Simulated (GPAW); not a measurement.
## Work function of Mo2NO2 MXene monolayer at several levels

The cell holds 5 atoms: 2 O, 2 Mo and 1 N. Its edges and angles: a = 2.813 Å, b = 2.813 Å, c = 21.392 Å, α = 90.0°, β = 90.0°, γ = 120.0°. Vacuum lies along c.

```xyz
5
Lattice="2.8135 0.0000 0.0000 -1.4067 2.4365 0.0000 0.0000 0.0000 21.3923" Properties=species:S:1:pos:R:3
O     0.0000    1.6243    8.0000
Mo    1.4067    0.8122    9.2324
N     0.0000    0.0000   10.6961
Mo    0.0000    1.6243   12.1598
O     1.4067    0.8122   13.3923
```

```yaml
method: GPAW, PAW setups; slab in vacuum (and 2 further levels or steps)
program: GPAW 26.7.0
settings_of_one_run: mode pw, cutoff 500 eV, PBE, k mesh (12, 12), fermi-dirac smearing, smearing width 0.05 eV, nbands 160, dipole on, probe 5.8 Å, vac 8 Å
cost: 9 runs, 33 min in all on 1 thread of Arm Neoverse V1, shared host (the runs of this entry)
notes: This run has no spin polarisation, although Mo can carry a moment. The cell holds an odd number of electrons, so without spin polarisation it must come out metallic and without a moment, whatever its true state. The layer’s cell and atoms come from the relaxation; spin-orbit coupling and temperature are left out.
work_function_upper_and_lower_face: 6.997 and 6.989 eV
dipole_along_the_normal: -3.3e-4 e Å
```

With plane waves and PBE the work function is 7.00 eV on the upper face and 6.99 eV on the lower. Over the sound runs of the table the upper face's work function spans 6.860 (RPBE) to 7.598 eV (vdW-DF2).

[Logs are printed without paths, hosts, clocks, repeated set-up lines and the standing remarks that a program may print on its own settings, such as how far it seeks lower states.]

[Hosts, paths, dates, database ids (printed as entryN), source tags and the programs' standing remarks are cut or masked in the printed files.]
